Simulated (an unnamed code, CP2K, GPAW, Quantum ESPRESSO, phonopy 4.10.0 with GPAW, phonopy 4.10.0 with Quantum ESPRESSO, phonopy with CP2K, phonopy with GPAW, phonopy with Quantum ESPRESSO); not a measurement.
## SnSe2 (P-6m2): frozen phonons in the unit cell

Aim: the zone-centre modes of SnSe2 (P-6m2) from the forces on displaced atoms, in more than one program.

Program: Quantum ESPRESSO 7.5. Level of theory: DFT LDA, scalar-relativistic, plane waves, JTH PAW pseudopotentials (first level). Results are calculated unless marked as measured.

This is a report of a sequence of runs, with most program output left out.

**1. The structure**

The cell holds 3 atoms: 1 Sn and 2 Se. Cell: a = 3.800 Å, b = 3.800 Å, c = 20.000 Å, α = 90.0°, β = 90.0°, γ = 120.0°. Vacuum lies along c.

Coordinates:

```cif
data_structure
_symmetry_space_group_name_H-M 'P 1'
_symmetry_Int_Tables_number 1
_cell_length_a 3.8000
_cell_length_b 3.8000
_cell_length_c 20.0000
_cell_angle_alpha 90.000
_cell_angle_beta 90.000
_cell_angle_gamma 120.000
_cell_volume 250.11
loop_
_atom_site_label
_atom_site_type_symbol
_atom_site_fract_x
_atom_site_fract_y
_atom_site_fract_z
_atom_site_occupancy
Sn1 Sn 0.33333 0.66667 0.50000 1
Se2 Se 0.66667 0.33333 0.58325 1
Se3 Se 0.66667 0.33333 0.41675 1
```

**2. A probe with smearing**

A cheap run with smearing and empty bands tells whether the crystal has a gap, which sets the smearing width and the k meshes later on.

This step: DFT LDA, scalar-relativistic, plane waves, PAW; PAW set soft_1 (unnamed code).

File input.yaml:

```yaml
crystal:
  lattice:
    - [3.8, 0.0, 0.0]
    - [-1.9, 3.2909, 0.0]
    - [0.0, 0.0, 20.0]
  atoms:
    - { symbol: Sn, position: [0.333333, 0.666667, 0.5] }
    - { symbol: Se, position: [0.666667, 0.333333, 0.58325] }
    - { symbol: Se, position: [0.666667, 0.333333, 0.41675] }
kpoints:
  mp_grid: { grid: [6, 6, 1] }
hamiltonian:
  xc: lda
  pseudopotentials: { kind: paw, paw: { folder: soft_1 }, xc_functional: pbe }
scf:
  occupations: { method: gaussian, width: 0.1 }
output:
  forces: true
  stress: true
  eigenvalues: true
```

The run is started by

```console
> dft run input.yaml --threads 2 --pin off --max-ram 5120MiB --backend cpu --events-out ev --progress --plain --runs-dir out
```

Wall time 2.3 s (2 threads of Arm Neoverse V1, shared host); peak memory 0.39 GiB.

Numbers from this step:

- gap on the k-mesh: 0.07273 eV
- area per atom: 4.168 Å²

A gap of 0.073 eV on this mesh is too small to trust, so smearing is kept.

**3. The level's own cell, Quantum ESPRESSO LDA**

A level has its own equilibrium cell, which is sought here; levels that aren't relaxed below take the first one's cell. Plane waves with JTH PAW potentials: the basis doesn't move with the atoms and converges with the cutoff.

This step: DFT LDA, scalar-relativistic, plane waves, JTH PAW pseudopotentials (Quantum ESPRESSO 7.5).

File relax.py:

```python
import os
import numpy as np
from ase.io import read, write
from ase.calculators.espresso import Espresso, EspressoProfile
from ase.constraints import FixSymmetry
from ase.optimize import BFGS
from ase.filters import FrechetCellFilter

def calculator(label):
    return Espresso(profile=EspressoProfile(command='mpirun -n 2 pw.x -nk 2', pseudo_dir=os.path.abspath('pseudo')), directory=label,
                    pseudopotentials={'Sn': 'Sn.upf', 'Se': 'Se.upf'}, kpts=(9, 9, 1),
                    input_data=dict(ecutwfc=54.0, ecutrho=270.0, occupations='smearing', smearing='fd', degauss=0.00735, conv_thr=1e-10,
                                    mixing_beta=0.7, electron_maxstep=200, tprnfor=True, tstress=True))

atoms = read('POSCAR')
atoms.set_constraint(FixSymmetry(atoms, symprec=1e-3))
atoms.calc = calculator('relax')
opt = BFGS(FrechetCellFilter(atoms, mask=[1, 1, 0, 0, 0, 1]), trajectory='relax.traj')
if not opt.run(fmax=0.002, steps=80):
    raise RuntimeError('relaxation not converged')
print('cell', atoms.cell.cellpar().round(4), 'volume per atom', round(atoms.get_volume() / len(atoms), 4))
```

File POSCAR:

```
Sn Se
 1.0000000000000000
     3.7999999999999998    0.0000000000000000    0.0000000000000000
    -1.8999999999999999    3.2909000000000002    0.0000000000000000
     0.0000000000000000    0.0000000000000000   20.0000000000000000
 Sn  Se 
   1   2
Direct
  0.3333330000000000  0.6666670000000000  0.5000000000000000
  0.6666669999999999  0.3333330000000000  0.5832500000000000
  0.6666669999999999  0.3333330000000000  0.4167500000000001
```

The run is started by

```console
> python relax.py
```

Relaxation path:

```csv
step,energy less that of the first step (eV),largest force (eV/Å),volume (Å³)
1,0.0000,0.3107,250.11
2,-0.0127,0.2751,248.63
3,-0.0649,0.0147,234.79
4,-0.0653,0.0031,235.46
5,-0.0653,0.0025,235.46
6,-0.0653,0.0000,235.45
```

```csv
cell as run,before,after,change
a (Å),3.800,3.687,-3.0 %
b (Å),3.800,3.687,-3.0 %
```

The atoms that moved most (Å, along periodic axes as changes of fractional coordinates times the final cell, across vacuum about the mean position):

```csv
atom,dx,dy,dz,length
Se2,0.000,0.000,0.044,0.044
Se3,0.000,0.000,-0.044,0.044
```

Final coordinates:

```
Sn Se
1.0
     3.68697    0.00000    0.00000
    -1.84348    3.19301    0.00000
     0.00000    0.00000   20.00000
Sn Se
1 2
Direct
  0.33333 0.66667 0.50000
  0.66667 0.33333 0.58544
  0.66667 0.33333 0.41456
```

Worked out from the results:

```yaml
area_per_atom: 3.924 Å²
```

The cutoff is raised for this step, since the stress converges more slowly than the forces and a low one would shrink the cell.

**4. Forces on displaced atoms, Quantum ESPRESSO LDA (own cell)**

At the zone centre all cells move alike, so single atoms of the unit cell are moved, by 0.02 Å along the few directions that symmetry leaves unlike. In this tall cell the chosen directions point almost along c, so the in-plane shifts are only some thousandths of an Å and the in-plane and shear modes carry more noise.

File forces.py:

```python
import os
import numpy as np
from ase.io import read, write
from ase.calculators.espresso import Espresso, EspressoProfile
from glob import glob

def calculator(label):
    return Espresso(profile=EspressoProfile(command='mpirun -n 2 pw.x -nk 2', pseudo_dir=os.path.abspath('pseudo')), directory=label,
                    pseudopotentials={'Sn': 'Sn.upf', 'Se': 'Se.upf'}, kpts=(9, 9, 1),
                    input_data=dict(ecutwfc=40.0, ecutrho=200.0, occupations='smearing', smearing='fd', degauss=0.00735, conv_thr=1e-10,
                                    mixing_beta=0.7, electron_maxstep=200, tprnfor=True, tstress=False))

forces = []
for name in sorted(glob('POSCAR-*')):
    atoms = read(name, format='vasp')
    atoms.calc = calculator(name.replace('POSCAR', 'disp'))
    forces.append(atoms.get_forces())
    print(name, 'energy', round(atoms.get_potential_energy(), 6), 'eV  largest force', round(float(abs(forces[-1]).max()), 5), 'eV/A', flush=True)
np.save('forces.npy', np.array(forces))
```

File POSCAR:

```
Sn Se
 1.0000000000000000
     3.6869699020850586    0.0000000000000000    0.0000000000000000
    -1.8434849260425290    3.1930096126280425    0.0000000000000000
     0.0000000000000000    0.0000000000000000   20.0000000000000000
 Sn  Se 
   1   2
Direct
  0.3333333333333334  0.6666666666666666  0.5000000000000000
  0.6666666666666667  0.3333333333333334  0.5854430000000000
  0.6666666666666667  0.3333333333333334  0.4145570000000001
```

File displace.py:

```python
import phonopy
from phonopy.interface.calculator import read_crystal_structure, write_supercells_with_displacements

cell, info = read_crystal_structure('POSCAR', interface_mode='vasp')
ph = phonopy.Phonopy(cell, supercell_matrix=[1, 1, 1], primitive_matrix='P')
ph.generate_displacements(distance=0.02)
write_supercells_with_displacements('vasp', ph.supercell, ph.supercells_with_displacements)
ph.save('phonopy_disp.yaml')
print(len(ph.supercells_with_displacements), 'displaced supercells of', len(ph.supercell), 'atoms')
```

The run is started by

```console
> python displace.py
> python forces.py
```

The largest force components lie between 0.17 and 0.25 eV/Å. The forces are taken at 40 Ry, well under the cutoff of the relaxation, so they carry a larger basis error.

**5. From forces to phonons, Quantum ESPRESSO LDA (own cell)**

Forces over shifts give the constants, symmetry fills in the rest, and the drift of the forces is removed so that the acoustic modes vanish at Γ.

File phonons.py:

```python
import numpy as np
import phonopy

ph = phonopy.load('phonopy_disp.yaml', produce_fc=False, is_nac=False)
f = np.load('forces.npy')
ph.forces = f - f.mean(axis=1, keepdims=True)
ph.produce_force_constants()
ph.symmetrize_force_constants()
ph.run_qpoints([[0, 0, 0]])
print('THz', np.round(ph.qpoints.frequencies[0], 3))
ph.set_irreps([0, 0, 0], degeneracy_tolerance=0.05)
ph.show_irreps()
```

The run is started by

```console
> python phonons.py
```

Numbers from this step:

* highest optical zone-centre mode (no LO-TO term): 226.0 cm⁻¹
* lowest optical zone-centre mode: -76.11 cm⁻¹

No LO-TO term; unit eigenvectors of the mass-weighted matrix. Modes at Γ, with each element's share of the kinetic energy (negative means imaginary):

```csv
mode,frequency (cm⁻¹),Sn %,Se %
1,-76.1,0,100
2,-76.1,0,100
3,0.0,43,57
4,0.0,43,57
5,0.0,43,57
6,140.8,57,43
7,140.8,57,43
8,198.6,0,100
9,226.0,57,43
```

Displacements in mode 2 (-76.1 cm⁻¹), the largest set to 1:
```
Sn1  0.00  0.00  0.00
Se2 -0.27 -1.00  0.00
Se3  0.27  1.00  0.00
```

Displacements in mode 9 (226.0 cm⁻¹), the largest set to 1:
```
Sn1  0.00  0.00  1.00
Se2  0.00  0.00 -0.75
Se3  0.00  0.00 -0.75
```

The lowest optical mode at Γ is imaginary, 76i cm⁻¹.

**6. Relaxing the cell, GPAW LDA**

A level has its own equilibrium cell, which is sought here; levels that aren't relaxed below take the first one's cell. Plane waves don't move with the atoms and converge with the cutoff; the PAW setups add fixed atomic parts.

This step: DFT LDA, scalar-relativistic, plane waves, GPAW PAW setups (GPAW 26.7.0).

File relax.py:

```python
import os
import numpy as np
from ase.io import read, write
from gpaw import GPAW, PW, FermiDirac
from ase.constraints import FixSymmetry
from ase.optimize import BFGS
from ase.filters import FrechetCellFilter

def calculator(label):
    return GPAW(mode=PW(650), xc='LDA', kpts={'size': (9, 9, 1), 'gamma': True}, occupations=FermiDirac(0.1),
                convergence={'forces': 1e-4, 'density': 1e-7}, maxiter=200, txt=label + '.txt')

atoms = read('POSCAR')
atoms.set_constraint(FixSymmetry(atoms, symprec=1e-3))
atoms.calc = calculator('relax')
opt = BFGS(FrechetCellFilter(atoms, mask=[1, 1, 0, 0, 0, 1]), trajectory='relax.traj')
if not opt.run(fmax=0.002, steps=80):
    raise RuntimeError('relaxation not converged')
print('cell', atoms.cell.cellpar().round(4), 'volume per atom', round(atoms.get_volume() / len(atoms), 4))
```

POSCAR is that of step 4.

The run is started by

```console
> mpirun -n 2 gpaw python relax.py
```

Little changed from the start: no atom moved by 0.005 Å and no cell edge by 0.1 %.

Worked out from the results:

* area per atom: 3.928 Å²

The cutoff is raised for this step, since the stress converges more slowly than the forces and a low one would shrink the cell.

**7. Forces on displaced atoms, GPAW LDA (own cell)**

In this tall cell the chosen directions point almost along c, so the in-plane shifts are only some thousandths of an Å and the in-plane and shear modes carry more noise.

File forces.py:

```python
import os
import numpy as np
from ase.io import read, write
from gpaw import GPAW, PW, FermiDirac
from glob import glob
from ase.parallel import parprint, world

def calculator(label):
    return GPAW(mode=PW(600), xc='LDA', kpts={'size': (9, 9, 1), 'gamma': True}, occupations=FermiDirac(0.1),
                convergence={'forces': 1e-4, 'density': 1e-7}, maxiter=200, txt=label + '.txt')

forces = []
for name in sorted(glob('POSCAR-*')):
    atoms = read(name, format='vasp')
    atoms.calc = calculator(name.replace('POSCAR', 'disp'))
    forces.append(atoms.get_forces())
    parprint(name, 'energy', round(atoms.get_potential_energy(), 6), 'eV  largest force', round(float(abs(forces[-1]).max()), 5), 'eV/A', flush=True)
if world.rank == 0:
    np.save('forces.npy', np.array(forces))
```

File POSCAR:

```
Sn Se
 1.0000000000000000
     3.6885784010100395    0.0000000000000000    0.0000000000000000
    -1.8442892005050200    3.1944025991252798    0.0000000000000000
     0.0000000000000000    0.0000000000000000   20.0000000000000000
 Sn  Se 
   1   2
Direct
  0.3333333333333333  0.6666666666666666  0.5000000000000000
  0.6666666666666666  0.3333333333333333  0.5853120000000001
  0.6666666666666666  0.3333333333333333  0.4146880000000001
```

displace.py is that of step 4.

The run is started by

```console
> python displace.py
> mpirun -n 2 gpaw python forces.py
```

Numbers from this step:

| Quantity | Value |
| --- | --- |
| net force left over, by displaced cell | 0, 1.00e-5, 1.00e-5 eV/Å |

The largest force components lie between 0.17 and 0.25 eV/Å.

**8. From forces to phonons, GPAW LDA (own cell)**

phonons.py is that of step 5.

The run is started by

```console
> python phonons.py
```

Worked out from the results:

```yaml
highest_optical_zone_centre_mode_no_lo_to_term: 227.4 cm⁻¹
lowest_optical_zone_centre_mode: -76.97 cm⁻¹
```

No LO-TO term; unit eigenvectors of the mass-weighted matrix. Modes at Γ, with each element's share of the kinetic energy (negative means imaginary):

```csv
mode,frequency (cm⁻¹),Sn %,Se %
1,-77.0,0,100
2,-77.0,0,100
3,0.0,43,57
4,0.0,43,57
5,0.0,43,57
6,140.6,57,43
7,140.6,57,43
8,199.8,0,100
9,227.4,57,43
```

The highest optical mode goes from 226.0 cm⁻¹ in the first level to 227.4 cm⁻¹, in a cell 0.1 % larger.

**9. The two compared: Quantum ESPRESSO LDA JTH PAW 40 (own cell) and GPAW LDA 600 (own cell)**

Modes are matched by rank at each shared wavevector, so modes of unlike symmetry can be paired where their order differs.

Worked out from the results:

- root-mean-square difference: 0.9 cm⁻¹
- largest difference: 1.35 cm⁻¹

Mode numbers are those of the first run; the acoustic modes at Γ are left out. Frequencies side by side, by row:

```csv
q (reciprocal lattice),mode,Quantum ESPRESSO LDA JTH PAW 40 (own cell) (cm⁻¹),GPAW LDA 600 (own cell) (cm⁻¹)
0 0 0,1,-76.11,-76.97
0 0 0,2,-76.11,-76.97
0 0 0,6,140.8,140.6
0 0 0,7,140.8,140.6
0 0 0,8,198.6,199.8
0 0 0,9,226,227.4
```

The largest difference on the solved modes is 1.35 cm⁻¹, 0.60 % of the first level's highest frequency.

**10. Atoms to rest in the given cell, CP2K LDA DZVP-MOLOPT-SR-GTH**

The cell is kept, and the atoms are brought to rest at this level, so that the force constants belong to its own geometry. Gaussian orbitals (DZVP-MOLOPT-SR-GTH) carry the states and a plane-wave grid the density; both limit the forces.

This step: DFT LDA, Gaussian and plane waves, DZVP-MOLOPT-SR-GTH basis, GTH pseudopotentials (CP2K 2026.2).

File relax.py:

```python
import os
import numpy as np
from ase.io import read, write
from ase.units import Rydberg
from ase.calculators.cp2k import CP2K
from ase.constraints import FixSymmetry
from ase.optimize import BFGS

INP = '''&FORCE_EVAL
 &DFT
  &XC
   &XC_FUNCTIONAL PADE
   &END
  &END
  &MGRID
   REL_CUTOFF 60
  &END
  &QS
   EPS_DEFAULT 1E-12
  &END
  &KPOINTS
   SCHEME MONKHORST-PACK 9 9 1
   GAMMA_CENTERED T
  &END
  &SCF
   EPS_SCF 2E-8
   SCF_GUESS ATOMIC
   ADDED_MOS 8
   &DIAGONALIZATION
   &END
   &MIXING
    METHOD BROYDEN_MIXING
    ALPHA 0.2
    NBUFFER 10
   &END
   &SMEAR
    METHOD FERMI_DIRAC
    ELECTRONIC_TEMPERATURE 1160
   &END
  &END
 &END
&END'''

def calculator(label):
    return CP2K(command='mpirun -n 2 cp2k.psmp -s', label=label, xc=None, basis_set='DZVP-MOLOPT-SR-GTH', basis_set_file='BASIS_MOLOPT',
                potential_file='GTH_POTENTIALS', pseudo_potential='GTH-PADE', cutoff=800 * Rydberg, max_scf=200,
                stress_tensor=False, print_level='MEDIUM', inp=INP)

atoms = read('POSCAR')
atoms.set_constraint(FixSymmetry(atoms, symprec=1e-3))
atoms.calc = calculator('relax')
opt = BFGS(atoms, trajectory='relax.traj')
if not opt.run(fmax=0.002, steps=80):
    raise RuntimeError('relaxation not converged')
print('cell', atoms.cell.cellpar().round(4), 'volume per atom', round(atoms.get_volume() / len(atoms), 4))
```

File POSCAR:

```
Sn Se
 1.0000000000000000
     3.6869699020850586    0.0000000000000000    0.0000000000000000
    -1.8434849260425290    3.1930096126280425    0.0000000000000000
     0.0000000000000000    0.0000000000000000   20.0000000000000000
 Sn  Se 
   1   2
Direct
  0.3333333333333334  0.6666666666666666  0.5000000000000000
  0.6666666666666667  0.3333333333333334  0.5854430000000000
  0.6666666666666667  0.3333333333333334  0.4145570000000001
```

The run is started by

```console
> python relax.py
```

No atom moved by 0.005 Å in the relaxation.

Worked out from the results:

| Property | Result |
| --- | --- |
| area per atom | 3.924 Å² |

The free energy falls by 0.0 meV an atom, and the optimiser's largest gradient ends at 5.5e-5 eV/Å.

(Part 1 of 2 ends here.)

[Host names and launcher messages were left out of these logs when they were recorded.]

[Logs are printed without paths, hosts, clocks, repeated set-up lines and the standing remarks that a program may print on its own settings, such as how far it seeks lower states.]

[Hosts, paths, dates, database ids (printed as entryN), source tags and the programs' standing remarks are cut or masked in the printed files.]
